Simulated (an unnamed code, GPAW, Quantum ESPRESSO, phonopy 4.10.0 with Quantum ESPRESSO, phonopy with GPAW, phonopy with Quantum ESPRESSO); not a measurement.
# CsVS3 (Pm-3m): zone-centre modes from displaced atoms

Wanted: relaxed cell and Γ modes of CsVS3 (Pm-3m), from more than one program.

Program: Quantum ESPRESSO 7.5. Level of theory: DFT LDA, scalar-relativistic, plane waves, PseudoDojo norm-conserving pseudopotentials (first level). Results are calculated unless marked as measured.

The structure was built from a prototype and need not be the compound's stable phase.

## Step 1: Set-up

It takes space group Pm-3m (No. 221, cubic). The conventional cell has a = 4.665 Å, b = 4.665 Å, c = 4.665 Å, α = 90.00°, β = 90.00°, γ = 90.00°. Nearest to Cs lie 12 S at 3.30 Å. V has 6 S at 2.33 Å nearest. Nearest to S lie 2 V at 2.33 Å and 4 Cs at 3.30 Å. Farther neighbours and most contacts between anions are not listed.

## Step 2: A first look

A cheap run with smearing and empty bands tells whether the crystal has a gap, which sets the smearing width and the k meshes later on.

This step: DFT LDA, scalar-relativistic, plane waves, PAW; PAW set soft_1 (unnamed code).

Contents of input.yaml:

```yaml
crystal:
  lattice:
    - [4.6648, 0.0, 0.0]
    - [0.0, 4.6648, 0.0]
    - [0.0, 0.0, 4.6648]
  atoms:
    - { symbol: Cs, position: [0.0, 0.0, 0.0] }
    - { symbol: V, position: [0.5, 0.5, 0.5] }
    - { symbol: S, position: [0.5, 0.5, 0.0] }
    - { symbol: S, position: [0.5, 0.0, 0.5] }
    - { symbol: S, position: [0.0, 0.5, 0.5] }
kpoints:
  mp_grid: { grid: [4, 4, 4] }
hamiltonian:
  xc: lda
  pseudopotentials: { kind: paw, paw: { folder: soft_1 }, xc_functional: pbe }
scf:
  occupations: { method: gaussian, width: 0.1 }
output:
  forces: true
  stress: true
  eigenvalues: true
```

Run with:

```sh
$ dft run input.yaml --threads 4 --pin off --max-ram 9216MiB --backend cpu --events-out ev --progress --plain --runs-dir out
```

Numbers of over 12 decimals in the logs are rounded to 6 here.

The program printed:

```text
Engine: dft, aarch64-unknown-linux-gnu
Pseudopotentials: kind: paw
Pseudopotential: Cs, paw, valence charge 9, recommended cutoff 420 eV (normal), soft_1/Cs.paw
Pseudopotential: V, paw, valence charge 13, recommended cutoff 420 eV (normal), soft_1/V.paw
Pseudopotential: S, paw, valence charge 6, recommended cutoff 420 eV (normal), soft_1/S.paw
Functional definition: SPW92
  exchange = slater_x
  correlation = pw_c
Crystal: 5 atoms, lattice volume = 101.508 Å³
Basis set: ecut = 420 eV, 1935 PW (Γ)
Bands: 25, of which v1, the nominal top of the filled ones, is band 20 counted from 1 (19 counted from 0)
Symmetry: 48 space group operations
Space group: Pm-3m (ITA 221), of the structure as read, at distance tolerance 4.7e-5 Å
k-points: 10 of 64
Non-local potential: Cs, projectors of the file, l = 0: 3, l = 1: 2, l = 2: 2, l = 3: 2
Non-local potential: V, projectors of the file, l = 0: 3, l = 1: 2, l = 2: 3, l = 3: 1
[...]
--- Forces (eV/Å), atoms counted from 1 ---
  atom   1  Cs    -0.00000000     0.00000000    -0.00000000
  atom   2  V      0.00000000     0.00000000     0.00000000
  atom   3  S      0.00000000    -0.00000000    -0.00000000
  atom   4  S      0.00000000     0.00000000     0.00000000
  atom   5  S      0.00000000     0.00000000    -0.00000000
  max |Σ_I F_I| component: 6.30e-29 eV/Å
--- Stress (GPa, compression-positive) ---
       -1.106970      -0.000000       0.000000
        0.000000      -1.106970       0.000000
        0.000000      -0.000000      -1.106970
  P = ⅓ Tr σ = -1.1070 GPa (-11.070 kbar)
--- Band table (eV; the first three rows and the last of 10) ---
  k-point 0: bands = [... 16 lower, 7.1750, 7.4759, 7.4759, 7.4759, 8.5480, 8.5480, 8.5480, 8.7578, ... 6 higher]
  k-point 1: bands = [... 16 lower, 6.7080, 7.0810, 7.5035, 7.8500, 7.8500, 8.7952, 9.0179, 9.0179, ... 6 higher]
  k-point 2: bands = [... 16 lower, 6.1947, 6.3374, 7.5314, 7.7008, 7.7008, 8.8140, 9.5262, 9.5262, ... 6 higher]
  k-point 9: bands = [... 16 lower, 5.4902, 8.7277, 8.7277, 8.7277, 9.7354, 9.7354, 9.7354, 13.3741, ... 6 higher]
[key lines of the parts left out:]
SCF converged after 7 iterations
Free energy (F): -10978.128972 eV
Fermi energy:    8.579684 eV
```

The job ended after 0.86 s (4 threads of Arm Neoverse V1, shared host; peak memory 0.37 GiB; 2.7 s of CPU time).

Numbers from this step:

| Property | Result |
| --- | --- |
| pressure | -1.107 GPa |
| volume per atom | 20.30 Å³ |
| gap on the k-mesh | 0 eV |

No gap opens on this mesh, so smearing is kept; the start stands at -1.1 GPa.

## Step 3: Relaxing the cell, Quantum ESPRESSO LDA

A level has its own equilibrium cell, which is sought here; levels that aren't relaxed below take the first one's cell. Plane waves with PseudoDojo NC potentials: the basis doesn't move with the atoms and converges with the cutoff.

This step: DFT LDA, scalar-relativistic, plane waves, PseudoDojo norm-conserving pseudopotentials (Quantum ESPRESSO 7.5).

Contents of relax.py:

```python
import os
import numpy as np
from ase.io import read, write
from ase.calculators.espresso import Espresso, EspressoProfile
from ase.constraints import FixSymmetry
from ase.optimize import BFGS
from ase.filters import FrechetCellFilter

def calculator(label):
    return Espresso(profile=EspressoProfile(command='mpirun -n 4 pw.x -nk 4', pseudo_dir=os.path.abspath('pseudo')), directory=label,
                    pseudopotentials={'Cs': 'Cs.upf', 'V': 'V.upf', 'S': 'S.upf'}, kpts=(8, 8, 8),
                    input_data=dict(ecutwfc=88.0, ecutrho=352.0, occupations='smearing', smearing='fd', degauss=0.00735, conv_thr=1e-10,
                                    mixing_beta=0.7, electron_maxstep=200, tprnfor=True, tstress=True, disk_io='none'))

atoms = read('POSCAR')
atoms.set_constraint(FixSymmetry(atoms, symprec=1e-3))
atoms.calc = calculator('relax')
opt = BFGS(FrechetCellFilter(atoms), trajectory='relax.traj')
if not opt.run(fmax=0.002, steps=80):
    raise RuntimeError('relaxation not converged')
print('cell', atoms.cell.cellpar().round(4), 'volume per atom', round(atoms.get_volume() / len(atoms), 4))
```

Contents of POSCAR:

```
Cs V  S 
 1.0000000000000000
     4.6647999999999996    0.0000000000000000    0.0000000000000000
     0.0000000000000000    4.6647999999999996    0.0000000000000000
     0.0000000000000000    0.0000000000000000    4.6647999999999996
 Cs  V   S  
   1   1   3
Direct
  0.0000000000000000  0.0000000000000000  0.0000000000000000
  0.5000000000000000  0.5000000000000000  0.5000000000000000
  0.5000000000000000  0.5000000000000000  0.0000000000000000
  0.5000000000000000  0.0000000000000000  0.5000000000000000
  0.0000000000000000  0.5000000000000000  0.5000000000000000
```

Run with:

```sh
$ python relax.py
```

The program printed:

```text
[clock times left out]
Step          Energy          fmax
BFGS:    0    -3551.774129        0.108187
BFGS:    1    -3551.774608        0.098607
BFGS:    2    -3551.776930        0.001291
cell [ 4.6485  4.6485  4.6485 90.     90.     90.    ] volume per atom 20.09
```

Relaxation path:

```csv
step,energy less that of the first step (eV),volume (Å³)
1,0.0000,101.51
2,-0.0005,101.41
3,-0.0028,100.45
```

```csv
"conventional cell, symmetrised",before,after,change
a (Å),4.665,4.649,-0.3 %
b (Å),4.665,4.649,-0.3 %
c (Å),4.665,4.649,-0.3 %
volume (Å³/atom),20.30,20.09,-1.0 %
```

Final coordinates:

```
Cs V S
1.0
     4.64854    0.00000    0.00000
     0.00000    4.64854    0.00000
     0.00000    0.00000    4.64854
Cs V S
1 1 3
Direct
  0.00000 0.00000 0.00000
  0.50000 0.50000 0.50000
  0.50000 0.50000 0.00000
  0.50000 0.00000 0.50000
  0.00000 0.50000 0.50000
```

Numbers from this step:

| Item | Value |
| --- | --- |
| volume per atom | 20.09 Å³ |

The cutoff is raised for this step, since the stress converges more slowly than the forces and a low one would shrink the cell.

## Step 4: Forces on displaced atoms, Quantum ESPRESSO LDA (own cell)

At the zone centre all cells move alike, so single atoms of the unit cell are moved, by 0.02 Å along the few directions that symmetry leaves unlike.

Contents of forces.py:

```python
import os
import numpy as np
from ase.io import read, write
from ase.calculators.espresso import Espresso, EspressoProfile
from glob import glob

def calculator(label):
    return Espresso(profile=EspressoProfile(command='mpirun -n 4 pw.x -nk 4', pseudo_dir=os.path.abspath('pseudo')), directory=label,
                    pseudopotentials={'Cs': 'Cs.upf', 'V': 'V.upf', 'S': 'S.upf'}, kpts=(8, 8, 8),
                    input_data=dict(ecutwfc=76.0, ecutrho=304.0, occupations='smearing', smearing='fd', degauss=0.00735, conv_thr=1e-10,
                                    mixing_beta=0.7, electron_maxstep=200, tprnfor=True, tstress=False, disk_io='none'))

forces = []
for name in sorted(glob('POSCAR-*')):
    atoms = read(name, format='vasp')
    atoms.calc = calculator(name.replace('POSCAR', 'disp'))
    forces.append(atoms.get_forces())
    print(name, 'energy', round(atoms.get_potential_energy(), 6), 'eV  largest force', round(float(abs(forces[-1]).max()), 5), 'eV/A', flush=True)
np.save('forces.npy', np.array(forces))
```

Contents of POSCAR:

```
Cs V  S 
 1.0000000000000000
     4.6485436999999994    0.0000000000000000    0.0000000000000000
     0.0000000000000000    4.6485436999999994    0.0000000000000000
     0.0000000000000000    0.0000000000000000    4.6485436999999994
 Cs  V   S  
   1   1   3
Direct
  0.0000000000000000  0.0000000000000000  0.0000000000000000
  0.5000000000000000  0.5000000000000000  0.5000000000000000
  0.5000000000000000  0.5000000000000000  0.0000000000000000
  0.5000000000000000  0.0000000000000000  0.5000000000000000
  0.0000000000000000  0.5000000000000000  0.5000000000000000
```

Contents of displace.py:

```python
import phonopy
from phonopy.interface.calculator import read_crystal_structure, write_supercells_with_displacements

cell, info = read_crystal_structure('POSCAR', interface_mode='vasp')
ph = phonopy.Phonopy(cell, supercell_matrix=[1, 1, 1], primitive_matrix='P')
ph.generate_displacements(distance=0.02)
write_supercells_with_displacements('vasp', ph.supercell, ph.supercells_with_displacements)
ph.save('phonopy_disp.yaml')
print(len(ph.supercells_with_displacements), 'displaced supercells of', len(ph.supercell), 'atoms')
```

Run with:

```sh
$ python displace.py
$ python forces.py
```

The program printed:

```text
POSCAR-001 energy -3551.77345 eV  largest force 0.0866 eV/A
POSCAR-002 energy -3551.774225 eV  largest force 0.01574 eV/A
POSCAR-003 energy -3551.773262 eV  largest force 0.09594 eV/A
```

Hardware: 4 MPI ranks.

The largest force components lie between 0.016 and 0.096 eV/Å.

## Step 5: Force constants by phonopy, Quantum ESPRESSO LDA (own cell)

Forces over shifts give the constants, symmetry fills in the rest, and the drift of the forces is removed so that the acoustic modes vanish at Γ.

Contents of phonons.py:

```python
import numpy as np
import phonopy

ph = phonopy.load('phonopy_disp.yaml', produce_fc=False, is_nac=False)
f = np.load('forces.npy')
ph.forces = f - f.mean(axis=1, keepdims=True)
ph.produce_force_constants()
ph.symmetrize_force_constants()
ph.run_qpoints([[0, 0, 0]])
print('THz', np.round(ph.qpoints.frequencies[0], 3))
ph.set_irreps([0, 0, 0], degeneracy_tolerance=0.05)
ph.show_irreps()
```

Run with:

```sh
$ python phonons.py
```

The program printed:

```text
THz [-0.     0.     0.     1.341  1.341  1.341  4.057  4.057  4.057  5.197
  5.197  5.197  8.593  8.593  8.593]

-------------------------------
  Irreducible representations
-------------------------------
q-point: [0. 0. 0.]
Point group: m-3m
Point group at q-point: m-3m

Original rotation matrices:

     1         2         3         4         5         6
 --------  --------  --------  --------  --------  --------
  1  0  0  -1  0  0   0 -1  0   0  1  0  -1  0  0   1  0  0
  0  1  0   0 -1  0   1  0  0  -1  0  0   0 -1  0   0  1  0
  0  0  1   0  0 -1   0  0  1   0  0 -1   0  0  1   0  0 -1

     7         8         9        10        11        12
 --------  --------  --------  --------  --------  --------
  0  1  0   0 -1  0   1  0  0  -1  0  0   0 -1  0   0  1  0
 -1  0  0   1  0  0   0 -1  0   0  1  0  -1  0  0   1  0  0
  0  0  1   0  0 -1   0  0 -1   0  0  1   0  0 -1   0  0  1

    13        14        15        16        17        18
 --------  --------  --------  --------  --------  --------
 -1  0  0   1  0  0   0  1  0   0 -1  0   0  0  1   0  0 -1
  0  1  0   0 -1  0   1  0  0  -1  0  0   1  0  0  -1  0  0
  0  0 -1   0  0  1   0  0 -1   0  0  1   0  1  0   0 -1  0

    19        20        21        22        23        24
 --------  --------  --------  --------  --------  --------
  0  0  1   0  0 -1   0  0  1   0  0 -1   0  0  1   0  0 -1
  0 -1  0   0  1  0  -1  0  0   1  0  0   0  1  0   0 -1  0
  1  0  0  -1  0  0   0 -1  0   0  1  0  -1  0  0   1  0  0

    25        26        27        28        29        30
 --------  --------  --------  --------  --------  --------
  0  0 -1   0  0  1   0  0 -1   0  0  1   0  0 -1   0  0  1
  1  0  0  -1  0  0   0 -1  0   0  1  0  -1  0  0   1  0  0
  0 -1  0   0  1  0  -1  0  0   1  0  0   0  1  0   0 -1  0

    31        32        33        34        35        36
 --------  --------  --------  --------  --------  --------
  0  0 -1   0  0  1   0  1  0   0 -1  0   1  0  0  -1  0  0
[...]
37        38        39        40        41        42
 --------  --------  --------  --------  --------  --------
[...]
43        44        45        46        47        48
 --------  --------  --------  --------  --------  --------
[...]
Transformation matrix:

 1.000  0.000  0.000
 0.000  1.000  0.000
 0.000  0.000  1.000

Rotation matrices after transformation matrix:

     E         i        C4        S4       C4^2       sgh
 --------  --------  --------  --------  --------  --------
[...]
C4        S4       C4^2       sgh       C2        sgd
 --------  --------  --------  --------  --------  --------
[...]
C4^2       sgh       C2        sgd       C3        S6
 --------  --------  --------  --------  --------  --------
[...]
C2        sgd       C3        S6        C4        S4
 --------  --------  --------  --------  --------  --------
[...]
C3        S6        C2        sgd       C3        S6
 --------  --------  --------  --------  --------  --------
[...]
C4        S4        C3        S6        C4        S4
 --------  --------  --------  --------  --------  --------
[...]
0  1  0   0 -1  0   0  0  1   0  0 -1   0  0  1   0  0 -1
  1  0  0  -1  0  0   1  0  0  -1  0  0   0 -1  0   0  1  0

    C3        S6        C2        sgd       C3        S6
 --------  --------  --------  --------  --------  --------
  0 -1  0   0  1  0  -1  0  0   1  0  0   0 -1  0   0  1  0
  0  0  1   0  0 -1   0  0  1   0  0 -1   0  0 -1   0  0  1
 -1  0  0   1  0  0   0  1  0   0 -1  0   1  0  0  -1  0  0

    C2        sgd       C3        S6        C4        S4
 --------  --------  --------  --------  --------  --------
 -1  0  0   1  0  0   0  1  0   0 -1  0   1  0  0  -1  0  0
  0  0 -1   0  0  1   0  0 -1   0  0  1   0  0 -1   0  0  1
  0 -1  0   0  1  0  -1  0  0   1  0  0   0  1  0   0 -1  0

Character table:

  1 (  -0.000): T1u
    ( 3,   0.0) ( 3, 180.0) ( 1,   0.0) ( 1, 180.0) ( 1, 180.0) ( 1,   0.0)
    ( 1,   0.0) ( 1, 180.0) ( 1, 180.0) ( 1,   0.0) ( 1, 180.0) ( 1,   0.0)
    ( 1, 180.0) ( 1,   0.0) ( 1, 180.0) ( 1,   0.0) ( 0,   0.0) ( 0,   0.0)
    ( 1, 180.0) ( 1,   0.0) ( 0,   0.0) ( 0,   0.0) ( 1,   0.0) ( 1, 180.0)
    ( 0,   0.0) ( 0,   0.0) ( 1, 180.0) ( 1,   0.0) ( 0,   0.0) ( 0,   0.0)
    ( 1,   0.0) ( 1, 180.0) ( 0,   0.0) ( 0,   0.0) ( 1,   0.0) ( 1, 180.0)
    ( 0,   0.0) ( 0,   0.0) ( 1, 180.0) ( 1,   0.0) ( 0,   0.0) ( 0,   0.0)
    ( 1, 180.0) ( 1,   0.0) ( 0,   0.0) ( 0,   0.0) ( 1,   0.0) ( 1, 180.0)

  4 (   1.341): T1u
    ( 3,   0.0) ( 3, 180.0) ( 1,   0.0) ( 1, 180.0) ( 1, 180.0) ( 1,   0.0)
    ( 1,   0.0) ( 1, 180.0) ( 1, 180.0) ( 1,   0.0) ( 1, 180.0) ( 1,   0.0)
    ( 1, 180.0) ( 1,   0.0) ( 1, 180.0) ( 1,   0.0) ( 0,   0.0) ( 0,   0.0)
    ( 1, 180.0) ( 1,   0.0) ( 0,   0.0) ( 0,   0.0) ( 1,   0.0) ( 1, 180.0)
    ( 0,   0.0) ( 0,   0.0) ( 1, 180.0) ( 1,   0.0) ( 0,   0.0) ( 0,   0.0)
    ( 1,   0.0) ( 1, 180.0) ( 0,   0.0) ( 0,   0.0) ( 1,   0.0) ( 1, 180.0)
    ( 0,   0.0) ( 0,   0.0) ( 1, 180.0) ( 1,   0.0) ( 0,   0.0) ( 0,   0.0)
    ( 1, 180.0) ( 1,   0.0) ( 0,   0.0) ( 0,   0.0) ( 1,   0.0) ( 1, 180.0)

  7 (   4.057): T1u
[...]
10 (   5.197): T2u
[...]
13 (   8.593): T1u
    ( 3,   0.0) ( 3, 180.0) ( 1,   0.0) ( 1, 180.0) ( 1, 180.0) ( 1,   0.0)
    ( 1,   0.0) ( 1, 180.0) ( 1, 180.0) ( 1,   0.0) ( 1, 180.0) ( 1,   0.0)
    ( 1, 180.0) ( 1,   0.0) ( 1, 180.0) ( 1,   0.0) ( 0,   0.0) ( 0,   0.0)
    ( 1, 180.0) ( 1,   0.0) ( 0,   0.0) ( 0,   0.0) ( 1,   0.0) ( 1, 180.0)
    ( 0,   0.0) ( 0,   0.0) ( 1, 180.0) ( 1,   0.0) ( 0,   0.0) ( 0,   0.0)
    ( 1,   0.0) ( 1, 180.0) ( 0,   0.0) ( 0,   0.0) ( 1,   0.0) ( 1, 180.0)
    ( 0,   0.0) ( 0,   0.0) ( 1, 180.0) ( 1,   0.0) ( 0,   0.0) ( 0,   0.0)
    ( 1, 180.0) ( 1,   0.0) ( 0,   0.0) ( 0,   0.0) ( 1,   0.0) ( 1, 180.0)
```

Numbers from this step:

| Item | Value |
| --- | --- |
| highest optical zone-centre mode (no LO-TO term) | 286.6 cm⁻¹ |
| lowest optical zone-centre mode | 44.74 cm⁻¹ |

No LO-TO term; unit eigenvectors of the mass-weighted matrix. The modes at Γ (shares of kinetic energy by element, %):

```csv
mode,frequency (cm⁻¹),symmetry,Cs %,V %,S %
1,0.0,T1u,47,18,34
2,0.0,T1u,47,18,34
3,0.0,T1u,47,18,34
4,44.7,T1u,6,80,14
5,44.7,T1u,6,80,14
6,44.7,T1u,6,80,14
7,135.3,T1u,46,1,53
8,135.3,T1u,46,1,53
9,135.3,T1u,46,1,53
10,173.3,T2u,0,0,100
11,173.3,T2u,0,0,100
12,173.3,T2u,0,0,100
13,286.6,T1u,0,1,99
14,286.6,T1u,0,1,99
15,286.6,T1u,0,1,99
```

Displacements in mode 5 (44.7 cm⁻¹), the largest set to 1:
```
Cs1  0.00 -0.06 -0.17
V2  -0.01  0.33  1.00
S3   0.00 -0.11 -0.19
S4   0.00 -0.06 -0.35
S5   0.00 -0.11 -0.35
```

Displacements in mode 13 (286.6 cm⁻¹), the largest set to 1:
```
Cs1  0.00  0.04 -0.03
V2   0.00 -0.09  0.07
S3   0.00 -0.51 -0.81
S4   0.00  1.00  0.41
S5   0.00 -0.51  0.41
```

The lowest optical mode at Γ lies at 45 cm⁻¹.

## Step 6: Relaxing the cell, GPAW LDA

A level has its own equilibrium cell, which is sought here; levels that aren't relaxed below take the first one's cell. Plane waves don't move with the atoms and converge with the cutoff; the PAW setups add fixed atomic parts.

This step: DFT LDA, scalar-relativistic, plane waves, GPAW PAW setups (GPAW 26.7.0).

Contents of relax.py:

```python
import os
import numpy as np
from ase.io import read, write
from gpaw import GPAW, PW, FermiDirac
from ase.constraints import FixSymmetry
from ase.optimize import BFGS
from ase.filters import FrechetCellFilter

def calculator(label):
    return GPAW(mode=PW(650), xc='LDA', kpts={'size': (8, 8, 8), 'gamma': True}, occupations=FermiDirac(0.1),
                convergence={'forces': 1e-4, 'density': 1e-7}, maxiter=200, txt=label + '.txt')

atoms = read('POSCAR')
atoms.set_constraint(FixSymmetry(atoms, symprec=1e-3))
atoms.calc = calculator('relax')
opt = BFGS(FrechetCellFilter(atoms), trajectory='relax.traj')
if not opt.run(fmax=0.002, steps=80):
    raise RuntimeError('relaxation not converged')
print('cell', atoms.cell.cellpar().round(4), 'volume per atom', round(atoms.get_volume() / len(atoms), 4))
```

POSCAR is that of step 4.

Run with:

```sh
$ mpirun -n 4 gpaw python relax.py
```

The program printed:

```text
[clock times left out]
Step          Energy          fmax
BFGS:    0      -28.603196        0.048729
BFGS:    1      -28.603317        0.044259
BFGS:    2      -28.603944        0.000245
cell [ 4.6556  4.6556  4.6556 90.     90.     90.    ] volume per atom 20.1817
cell [ 4.6556  4.6556  4.6556 90.     90.     90.    ] volume per atom 20.1817
cell [ 4.6556  4.6556  4.6556 90.     90.     90.    ] volume per atom 20.1817
cell [ 4.6556  4.6556  4.6556 90.     90.     90.    ] volume per atom 20.1817
```

Hardware: 4 MPI ranks.

The steps of the relaxation:

```csv
step,energy less that of the first step (eV),volume (Å³)
1,0.0000,100.45
2,-0.0001,100.49
3,-0.0007,100.91
```

```csv
"conventional cell, symmetrised",before,after,change
a (Å),4.649,4.656,+0.2 %
b (Å),4.649,4.656,+0.2 %
c (Å),4.649,4.656,+0.2 %
volume (Å³/atom),20.09,20.18,+0.5 %
```

Final coordinates:

```cif
data_structure
_symmetry_space_group_name_H-M 'P 1'
_symmetry_Int_Tables_number 1
_cell_length_a 4.6556
_cell_length_b 4.6556
_cell_length_c 4.6556
_cell_angle_alpha 90.000
_cell_angle_beta 90.000
_cell_angle_gamma 90.000
_cell_volume 100.91
loop_
_atom_site_label
_atom_site_type_symbol
_atom_site_fract_x
_atom_site_fract_y
_atom_site_fract_z
_atom_site_occupancy
Cs1 Cs 0.00000 0.00000 0.00000 1
V2 V 0.50000 0.50000 0.50000 1
S3 S 0.50000 0.50000 0.00000 1
S4 S 0.50000 0.00000 0.50000 1
S5 S 0.00000 0.50000 0.50000 1
```

Worked out from the results:

| Quantity | Value |
| --- | --- |
| volume per atom | 20.18 Å³ |

Its volume is 0.5 % above that of the first level. The cutoff is raised for this step, since the stress converges more slowly than the forces and a low one would shrink the cell.

[end of part 1 of 2]

[Host names and launcher messages were left out of these logs when they were recorded.]

[Logs are printed without paths, hosts, clocks, repeated set-up lines and the standing remarks that a program may print on its own settings, such as how far it seeks lower states.]

[Hosts, paths, dates, database ids (printed as entryN), source tags and the programs' standing remarks are cut or masked in the printed files.]
